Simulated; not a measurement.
**How the smearing shapes the phonons of Al-Au stack of (111) layers**

Does Al-Au stack of (111) layers have a Kohn anomaly or a soft branch that a wide smearing hides? The first relaxation steps of the session are not shown, so no cell shown is the starting entry, unless a step says so.

Main program and level: unnamed code; DFT PBEsol, scalar-relativistic, plane waves, PAW; PAW set soft_1.

This is a report of a sequence of runs, with most program output left out.

**1. The cell after earlier relaxation steps**

The cell holds 2 atoms: 1 Al and 1 Au. Its edges and angles: a = 2.770 Å, b = 2.770 Å, c = 28.511 Å, α = 90.0°, β = 90.0°, γ = 120.0°. Vacuum lies along c.

**2. Relaxing tightly for phonons**

Phonons are second derivatives about the minimum, so the remaining forces must be small: the thresholds are tightened. Earlier relaxation steps are not shown.

Input file input.yaml:

```yaml
crystal:
  lattice:
    - [2.7695059005, 0.0, 0.0]
    - [-1.3847529503, 2.3984624658, 0.0]
    - [0.0, 0.0, 28.511178496]
  atoms:
    - { symbol: Al, position: [0.0, 0.0, 0.193815136] }
    - { symbol: Au, position: [0.3333333333, 0.6666666667, 0.2746183243] }
  periodic: [true, true, false]
kpoints:
  mp_grid: { grid: [12, 12, 1] }
hamiltonian:
  xc: pbesol
  pseudopotentials: { kind: paw, paw: { folder: soft_1 }, xc_functional: pbe }
scf:
  occupations: { method: methfessel_paxton, width: 0.2 }
output:
  forces: true
  stress: true
  eigenvalues: true
  write_density: true
  write_potential: true
  elf: true
  volumetric_format: npy
relax:
  adjacent_minimum: "off"
  f_tol: 0.001
  max_steps: 60
  cell: { stress_2d_tol: 0.002 }
```

On the command line:

```console
$ dft run input.yaml --threads 4 --pin off --max-ram 12288MiB --backend cpu --events-out ev --progress --plain --runs-dir out
```

Elapsed: 6.4 s, on 4 threads of INTEL XEON PLATINUM 8581C at 2.30GHz (Emerald Rapids), shared host; peak memory 0.54 GiB; 23 s of CPU time.

Little changed from the start: no atom moved by 0.005 Å and no cell edge by 0.1 %.

Numbers from this step:

```yaml
metallic_on_mesh: yes
gap_on_the_k_mesh: 0 eV
```

Valence density in the ca plane at fractional y = 0.667, with atoms of Au within 0.2 Å of it. It is the smooth field of the valence electrons, not physical close to the nuclei.

Ten steps, logarithmic in the rise over the least value, from '0' (0 e/Å³) to '9' (12 e/Å³), each cell a mean:
```
00000000000011222112233210000000000000000000
00000000000011222112233210000000000000000000
00000000000011222223455421000000000000000000
00000000000011222224788631000000000000000000
00000000000011222235899852000000000000000000
00000000000011222235899852000000000000000000
00000000000011222224788631000000000000000000
00000000000011222223465421000000000000000000
```
Columns run along c (16.0 Å, from fractional 0.00 to 0.56 of the cell), rows up along a (2.8 Å). Atoms in or near the plane, at fractional coordinates: Au at (0.27, 0.33).

ELF in the ca plane at fractional y = 0.667, with atoms of Au within 0.2 Å of it. It is the smooth field of the valence electrons, not physical close to the nuclei.

Ten even steps from '0' (0.00) to '9' (0.74), each cell a mean:
```
00000000013589976543333322100000000000000000
00000000013589976543333322100000000000000000
00000000012579997544455432110000000000000000
00000000012579997445676643210000000000000000
00000000012468986445799653210000000000000000
00000000012468986445799653210000000000000000
00000000012479997445677643210000000000000000
00000000012579997544455432110000000000000000
```
Columns run along c (16.0 Å, from fractional 0.00 to 0.56 of the cell), rows up along a (2.8 Å). Atoms in or near the plane, at fractional coordinates: Au at (0.27, 0.33).

Electrostatic potential energy in the ca plane at fractional y = 0.667, with atoms of Au within 0.2 Å of it. With pseudopotentials it is smooth inside the atoms' cores, unlike the true potential.

Ten even steps from '0' (-46 eV) to '9' (0 eV), each cell a mean:
```
99999999999987656788888899999999999999999999
99999999999987656788888899999999999999999999
99999999999998767888644689999999999999999999
99999999999998888886100279999999999999999999
99999999999999988884000058999999999999999999
99999999999999888884000058999999999999999999
99999999999998888885100279999999999999999999
99999999999998767888533689999999999999999999
```
Columns run along c (16.0 Å, from fractional 0.00 to 0.56 of the cell; values clipped at the 3rd and 97th percentile), rows up along a (2.8 Å). Atoms in or near the plane, at fractional coordinates: Au at (0.27, 0.33).

**3. Wavevectors along a line: Fermi–Dirac smearing of 0.1 eV**

The smearing blurs the Fermi surface that screens the phonons; a Fermi–Dirac width is an electronic temperature.

Input file input.yaml:

```yaml
crystal:
  lattice:
    - [2.7691401733, 0.0, 0.0]
    - [-1.3845700867, 2.3981457367, 0.0]
    - [0.0, 0.0, 28.511178496]
  atoms:
    - { symbol: Al, position: [0.0, 0.0, 0.1937847794] }
    - { symbol: Au, position: [0.3333333333, 0.6666666667, 0.2746486809] }
  periodic: [true, true, false]
kpoints:
  mp_grid: { grid: [24, 24, 1] }
hamiltonian:
  xc: pbesol
  pseudopotentials: { kind: paw, paw: { folder: soft_1 }, xc_functional: pbe }
scf:
  occupations: { method: fermi_dirac, width: 0.1 }
output:
  eigenvalues: true
phonons:
  method: dfpt
  qpoints:
    - [0, 0, 0]
    - [0.041666667, 0.0, 0.0]
    - [0.125, 0.0, 0.0]
    - [0.208333333, 0.0, 0.0]
    - [0.291666667, 0.0, 0.0]
    - [0.375, 0.0, 0.0]
    - [0.458333333, 0.0, 0.0]
```

Elapsed: 7.2 min, on 4 threads; peak memory 3.1 GiB; 28 min of CPU time.

Each wavevector solved by linear response. The frequency by |q| along the line:

```csv
|q| along the line (Å⁻¹),mode 1 (cm⁻¹),mode 2 (cm⁻¹),mode 3 (cm⁻¹),mode 4 (cm⁻¹),mode 5 (cm⁻¹),mode 6 (cm⁻¹)
0.000,0,0,0,61.9,61.9,187
0.109,2.05,12.8,24.4,65.1,74.5,185
0.328,12.2,33.9,63.5,86.4,135,183
0.546,21.4,51.0,97.0,111,168,212
0.764,25.2,65.8,121,144,166,276
0.983,34.6,77.4,125,171,179,317
1.201,46.2,83.5,123,179,195,338
```

**4. Wavevectors along a line: Fermi–Dirac smearing of 0.25 eV**

Edit input.yaml of step 3 so:

```diff
@@ -15,3 +15,3 @@
 scf:
-  occupations: { method: fermi_dirac, width: 0.1 }
+  occupations: { method: fermi_dirac, width: 0.25 }
 output:
```

Wider smearing eases the sum over k-points of a metal but moves the result away from its zero-temperature value.

The job ended after 7 min (4 threads; peak memory 3.4 GiB).

Each wavevector solved by linear response. The frequency by |q| along the line:

```csv
|q| along the line (Å⁻¹),mode 1 (cm⁻¹),mode 2 (cm⁻¹),mode 3 (cm⁻¹),mode 4 (cm⁻¹),mode 5 (cm⁻¹),mode 6 (cm⁻¹)
0.000,0,0,0,61.2,61.2,185
0.109,1.78,12.1,24.0,64.3,73.5,184
0.328,11.4,33.5,63.5,85.1,135,181
0.546,20.2,51.1,97.3,113,168,213
0.764,26.7,66.3,121,145,165,273
0.983,37.0,77.8,125,171,177,315
1.201,47.2,84.1,121,179,194,337
```

Against step 3 (now smearing width 0.25 eV), the free energy moves by -32.8 meV an atom.

**5. Wavevectors along a line: Fermi–Dirac smearing of 0.04 eV**

Each wavevector is solved by itself, so no interpolation smooths a dip of the branch.

Edit input.yaml of step 4 so:

```diff
@@ -15,3 +15,3 @@
 scf:
-  occupations: { method: fermi_dirac, width: 0.25 }
+  occupations: { method: fermi_dirac, width: 0.04 }
 output:
```

Narrower smearing comes nearer the zero-temperature value but asks more of the mesh.

Wall time 7.2 min (4 threads); peak memory 3.1 GiB; 28 min of CPU time.

Each wavevector solved by linear response. The frequency by |q| along the line:

```csv
|q| along the line (Å⁻¹),mode 1 (cm⁻¹),mode 2 (cm⁻¹),mode 3 (cm⁻¹),mode 4 (cm⁻¹),mode 5 (cm⁻¹),mode 6 (cm⁻¹)
0.000,0,0,0,62.3,62.3,191
0.109,2.11,13.4,24.5,65.6,75.1,186
0.328,12.9,34.0,63.6,87.1,137,184
0.546,21.9,50.8,96.8,110,168,210
0.764,25.6,65.5,121,145,167,277
0.983,34.4,77.0,127,172,179,320
1.201,46.3,83.2,125,180,195,339
```

Against step 3 (now smearing width 0.04 eV), the free energy moves by +4.4 meV an atom.

**6. Wavevectors along a line: Methfessel–Paxton smearing of 0.2 eV**

Edit input.yaml of step 5 so:

```diff
@@ -15,3 +15,3 @@
 scf:
-  occupations: { method: fermi_dirac, width: 0.04 }
+  occupations: { method: methfessel_paxton, width: 0.2 }
 output:
```

It took 7.2 min on 4 threads; peak memory 3.2 GiB; 28 min of CPU time.

Each wavevector solved by linear response. Table of frequency by |q| along the line:

```csv
|q| along the line (Å⁻¹),mode 1 (cm⁻¹),mode 2 (cm⁻¹),mode 3 (cm⁻¹),mode 4 (cm⁻¹),mode 5 (cm⁻¹),mode 6 (cm⁻¹)
0.000,0,0,0,62.3,62.3,191
0.109,2.13,13.3,24.6,65.5,75.1,186
0.328,12.6,34.0,63.5,87.3,136,184
0.546,21.5,50.6,96.7,111,167,211
0.764,24.5,65.4,121,146,167,279
0.983,33.5,76.8,126,172,180,320
1.201,45.5,83.0,124,180,196,338
```

Against step 3 (now occupations Methfessel-Paxton and smearing width 0.2 eV), the free energy moves by +5.4 meV an atom.

**7. Smearing and the soft branch**

Table of lowest frequency by |q| along the line:

```csv
|q| along the line (Å⁻¹),"fermi dirac 0.1 eV, k 24x24x1 (cm⁻¹)","fermi dirac 0.25 eV, k 24x24x1 (cm⁻¹)","fermi dirac 0.04 eV, k 24x24x1 (cm⁻¹)","methfessel paxton 0.2 eV, k 24x24x1 (cm⁻¹)"
0.000,0,0,0,0
0.109,2.05,1.78,2.11,2.13
0.328,12.2,11.4,12.9,12.6
0.546,21.4,20.2,21.9,21.5
0.764,25.2,26.7,25.6,24.5
0.983,34.6,37.0,34.4,33.5
1.201,46.2,47.2,46.3,45.5
```

**8. What came out**

```json
{
  "phonon run of the rows without a label of their own": "PBEsol, k 24×24×1",
  "lowest branch at the last solved point, Fermi–Dirac 0.1 eV": "46.2 cm⁻¹ at |q| = 1.20 Å⁻¹",
  "lowest branch at the last solved point, Fermi–Dirac 0.25 eV": "47.2 cm⁻¹ at |q| = 1.20 Å⁻¹",
  "lowest branch at the last solved point, Fermi–Dirac 0.04 eV": "46.3 cm⁻¹ at |q| = 1.20 Å⁻¹",
  "lowest branch at the last solved point, Methfessel–Paxton 0.2 eV": "45.5 cm⁻¹ at |q| = 1.20 Å⁻¹"
}
```

**Reading.** No branch softens by more than 4 % of the top frequency as the smearing narrows, so no anomaly that hangs on the smearing shows at these points. The line holds 7 wavevectors, so a narrow dip between them would be missed. Between Fermi–Dirac 0.25 eV and Fermi–Dirac 0.04 eV the largest change, with modes counted by rank of frequency, is in mode 6 at |q| = 0 Å⁻¹, from 185 to 191 cm⁻¹. Where branches cross, a count by rank can hide a softening. At the narrowest width the k mesh may not resolve the Fermi surface, so part of the change can be mesh noise. Spin–orbit coupling, left out here, matters for Au. The PAW files were made for PBE; under other functionals the run regenerates their frozen core. The structure was built by hand as an ordered model, and its stability against other phases was not tested.

[Logs are printed without paths, hosts, clocks, repeated set-up lines and the standing remarks that a program may print on its own settings, such as how far it seeks lower states.]

[Hosts, paths, dates, database ids (printed as entryN), source tags and the programs' standing remarks are cut or masked in the printed files.]
